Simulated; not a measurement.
# The stack of 1T-ZrS2 under 1T-PtSe2, shifted by a third of the diagonal under a gate, part 4 of 4

How does the stack of 1T-ZrS2 under 1T-PtSe2, shifted by a third of the diagonal take up charge from its gate?

Plane-wave DFT, PBE-D3(BJ), built-in PAW.

So far. Step 10 (Gated layer, added electrons -6×10¹³ per cm²): Against the uncharged case this takes -5.57 V.

## 12. A changed input

This step: plane-wave DFT, PBE-D3(BJ), built-in PAW.

A run with a changed input: it repeats the earlier run at 1 × 10¹³ added electrons per cm² with scf.occupations.method from fermi_dirac to gaussian and scf.occupations.width from 0.05 to 0.1.

input.yaml

```yaml
crystal:
  lattice:
    - [3.677764667, 0.0, 0.0]
    - [-1.8388823335, 3.1850376308, 0.0]
    - [0.0, 0.0, 46.9869084498]
  atoms:
    - { symbol: S, position: [0.6666666667, 0.3333333333, 0.4096885842] }
    - { symbol: Zr, position: [0.0, 0.0, 0.4404202439] }
    - { symbol: S, position: [0.3333333333, 0.6666666667, 0.471109278] }
    - { symbol: Se, position: [0.0, 0.0, 0.5333503276] }
    - { symbol: Pt, position: [0.3333333333, 0.6666666667, 0.5617543288] }
    - { symbol: Se, position: [0.6666666667, 0.3333333333, 0.5903114158] }
  periodic: [true, true, false]
  symmetry: { detect: true }
total_charge: -0.011714
kpoints:
  mp_grid: { grid: [36, 36, 1] }
hamiltonian:
  xc: pbe
  dispersion: d3bj
scf:
  occupations: { method: gaussian, width: 0.1 }
  convergence: { dr2_threshold: 1.0e-10 }
output:
  forces: true
  eigenvalues: true
  write_potential: true
  write_density: true
  volumetric_format: npy
external_charges:
  - { charge: 0, barrier: 10, axis: 3, height: 32.237, sigma: 0.25 }
  - { charge: 0.011714, axis: 3, height: 33.737, sigma: 0.5 }
```

Launch:

```
$ dft run input.yaml --threads 4 --pin off --max-ram 12288MiB --backend cpu --events-out ev --progress --plain --runs-dir out
```

Numbers of over 12 decimals in the logs are rounded to 6 here.

Output:

```text
[...]
Crystal: 6 atoms, lattice volume = 550.396 Å³
Basis set: ecut = 420 eV, 10741 PW (Γ), exchange–correlation on 50×50×640 points (8 copies of the dense FFT grid, shifted against one another)
Bands: 45, of which v1, the nominal top of the filled ones, is band 37 counted from 1 (36 counted from 0)
Symmetry: 6 space group operations
[...]
k-points: 127 of 1296 (time reversal used)
[...]
SCF iter   1: F=—  HF=-29458.752583 eV  |F-HF|=—  |Δ(HF+E_count)|=         —  Δρ=3.44e-2  dr2=1.78e1  ethr=3.10e-3  ⟨swp⟩=15.7  Hψ=37139  notcnv=0
[...]
SCF iter  18: F=-29456.957680 eV  HF=-29456.957680 eV  |F-HF|=9.09e-10  |Δ(HF+E_count)|=   1.06e-9  Δρ=2.25e-8  dr2=6.74e-12  ethr=1.00e-12  ⟨swp⟩=8.6  Hψ=30010  notcnv=0
SCF 1 converged in 18 iterations: F = -29456.957680 eV  dr2 = 6.74e-12
[...]
SCF converged after 18 iterations
Free energy (F): -29456.957680 eV
[...]
Internal energy: -29456.956260 eV  (E = F + TS)
E sigma→0 (E₀):  -29456.956970 eV
Entropy (-TS):   -0.001419 eV (-0.237 meV/atom)
Fermi energy:    -4.749720 eV
[...]
--- Forces (eV/Å), atoms and charges each counted from 1 ---
  atom   1  S     -0.00000000    -0.00000000     0.00119276
  atom   2  Zr     0.00000000     0.00000000    -0.02555449
  atom   3  S      0.00000000     0.00000000     0.02301056
  atom   4  Se     0.00000000    -0.00000000    -0.00158121
  atom   5  Pt     0.00000000    -0.00000000     0.00231753
  atom   6  Se     0.00000000     0.00000000     0.00097205
  external charge   1     0.00000000     0.00000000     0.00070203
  external charge   2     0.00000000     0.00000000    -0.00105979
  max |Σ_I F_I| component, the external charges' with the atoms': 5.65e-7 eV/Å
--- Band table (eV; the first three rows and the last of 127) ---
  k-point 0: bands = [... 33 lower, -5.9354, -5.6155, -5.3060, -5.3060, -4.2048, -4.2048, -3.2261, -2.3518, ... 4 higher]
  k-point 1: bands = [... 33 lower, -5.9607, -5.6200, -5.3046, -5.2970, -4.1902, -4.1741, -3.2146, -2.4187, ... 4 higher]
  k-point 2: bands = [... 33 lower, -6.0309, -5.6325, -5.3017, -5.2751, -4.1583, -4.0884, -3.1815, -2.5967, ... 4 higher]
  k-point 126: bands = [... 33 lower, -7.4529, -7.3598, -6.3243, -6.2605, -3.6586, -3.6175, -3.4110, -2.7272, ... 4 higher]
```

It took 3.3 min on 4 threads of Arm Neoverse V1, shared host; peak memory 2.4 GiB.

This step gave:

* energy at zero smearing: -29456.9570 eV
* potential beyond the upper barrier and gate, less the barrier, from the Fermi level: 4.171 eV

```
                                                                                quantity  this run  earlier run  difference
potential beyond the upper barrier and gate, less the barrier, from the Fermi level (eV)     4.171        4.197      -0.027
```

It moves by -0.0266 eV.

## 13. A changed input

Another changed input: it repeats the earlier run at 1 × 10¹³ added electrons per cm² with kpoints.mp_grid.grid from [36, 36, 1] to [12, 12, 1] and basis.ecutwfc to 800 eV.

input.yaml, as its differences from that of step 12:

```diff
@@ -16,3 +16,3 @@
 kpoints:
-  mp_grid: { grid: [36, 36, 1] }
+  mp_grid: { grid: [12, 12, 1] }
 hamiltonian:
@@ -21,3 +21,3 @@
 scf:
-  occupations: { method: gaussian, width: 0.1 }
+  occupations: { method: fermi_dirac, width: 0.05 }
   convergence: { dr2_threshold: 1.0e-10 }
@@ -32 +32,3 @@
   - { charge: 0.011714, axis: 3, height: 33.737, sigma: 0.5 }
+basis:
+  ecutwfc: "800 eV"
```

Output:

```text
[...]
Crystal: 6 atoms, lattice volume = 550.396 Å³
Basis set: ecut = 800 eV, 28495 PW (Γ), exchange–correlation on 72×72×900 points (8 copies of the dense FFT grid, shifted against one another)
Bands: 45, of which v1, the nominal top of the filled ones, is band 37 counted from 1 (36 counted from 0)
Symmetry: 6 space group operations
[...]
k-points: 19 of 144 (time reversal used)
[...]
SCF iter   1: F=—  HF=-29458.765171 eV  |F-HF|=—  |Δ(HF+E_count)|=         —  Δρ=3.45e-2  dr2=1.88e1  ethr=3.10e-3  ⟨swp⟩=18.1  Hψ=5926  notcnv=0  defer=1
[...]
SCF iter  17: F=-29456.964107 eV  HF=-29456.964107 eV  |F-HF|=1.46e-10  |Δ(HF+E_count)|=  2.55e-11  Δρ=3.86e-8  dr2=1.82e-11  ethr=1.00e-12  ⟨swp⟩=26.3  Hψ=7006  notcnv=0
SCF 1 converged in 17 iterations: F = -29456.964107 eV  dr2 = 1.82e-11
  Residual-converged pass: ⟨swp⟩=1.2  Hψ=956  notcnv=0  max |occ|·‖R‖ = 7.0e-9 eV (tolerance 1.0e-8 eV)  dr2=1.82e-11  dr2_onsite=2.49e-12  max |Δocc| = 1.8e-14
[...]
SCF converged after 17 iterations
Free energy (F): -29456.964107 eV
[...]
Internal energy: -29456.962032 eV  (E = F + TS)
E sigma→0 (E₀):  -29456.963070 eV
Entropy (-TS):   -0.002074 eV (-0.346 meV/atom)
Fermi energy:    -4.788633 eV
[...]
--- Forces (eV/Å), atoms and charges each counted from 1 ---
  atom   1  S      0.00000000    -0.00000000     0.00196670
  atom   2  Zr     0.00000000     0.00000000    -0.02558156
  atom   3  S      0.00000000     0.00000000     0.02222754
  atom   4  Se     0.00000000    -0.00000000    -0.00059510
  atom   5  Pt     0.00000000    -0.00000000     0.00241085
  atom   6  Se     0.00000000     0.00000000    -0.00007043
  external charge   1     0.00000000     0.00000000     0.00070185
  external charge   2     0.00000000     0.00000000    -0.00105981
  max |Σ_I F_I| component, the external charges' with the atoms': 4.32e-8 eV/Å
--- Band table (eV; the first three rows and the last of 19) ---
  k-point 0: bands = [... 33 lower, -5.9353, -5.6155, -5.3062, -5.3062, -4.2046, -4.2046, -3.2259, -2.3518, ... 4 higher]
  k-point 1: bands = [... 33 lower, -6.1321, -5.6424, -5.3010, -5.2530, -4.1313, -3.9621, -3.1387, -2.8308, ... 4 higher]
  k-point 2: bands = [... 33 lower, -6.4596, -5.6370, -5.3684, -5.3048, -4.1815, -3.6602, -3.4858, -2.8292, ... 4 higher]
  k-point 18: bands = [... 33 lower, -7.4528, -7.3599, -6.3248, -6.2610, -3.6585, -3.6173, -3.4108, -2.7270, ... 4 higher]
```

Wall time 72 s (4 threads); peak memory 2.4 GiB; 4.7 min of CPU time.

```
                                                                                quantity  this run  earlier run  difference
potential beyond the upper barrier and gate, less the barrier, from the Fermi level (eV)     4.209        4.197       0.011
```

It moves by +0.0115 eV.

The change shows in the results, which are not taken further.

## 14. Results

| Item | Value |
| --- | --- |
| gap with uncharged gates | 0.451 eV |
| gate voltage at 6×10¹³ holes per cm² | -5.57 V |
| gate voltage at 11×10¹³ electrons per cm² | +10.10 V |
| total capacitance near 9×10¹³ electrons per cm² | 2.02 µF/cm² |

What this shows: Putting 11×10¹³ electrons per cm² on the layer takes +10.10 V on the gate; how far the Fermi level moves against the bands is taken for single layers without spin and with an even electron count alone. Between the first holes and the first electrons the voltage runs over 3.02 V: the drop across the plates for that charge, plus the way of the Fermi level through the region of the 0.45 eV gap. The zero of the voltage lies where the smearing puts the uncharged Fermi level. Plates 6 Å apart would give 1.48 µF/cm² in vacuum; the computed total runs from 1.5 to 2.02 µF/cm². A value over that of the plates means that the screening charge has its centre outside the outer atoms; a low density of states works the other way. Few carriers sample few k-points, so the slopes at the lowest densities depend on the mesh and on the temperature. The gates are charged sheets behind model barriers, not atoms. Spin-orbit coupling is left out, which matters for the bands of elements this heavy.

[Logs are printed without paths, hosts, clocks, repeated set-up lines and the standing remarks that a program may print on its own settings, such as how far it seeks lower states.]

[Hosts, paths, dates, database ids (printed as entryN), source tags and the programs' standing remarks are cut or masked in the printed files.]

[Maps of the electrostatic potential energy from the program leave out the sawtooth potential of an applied field or a dipole correction, so their vacuum need not be flat; planar profiles and work functions include it.]
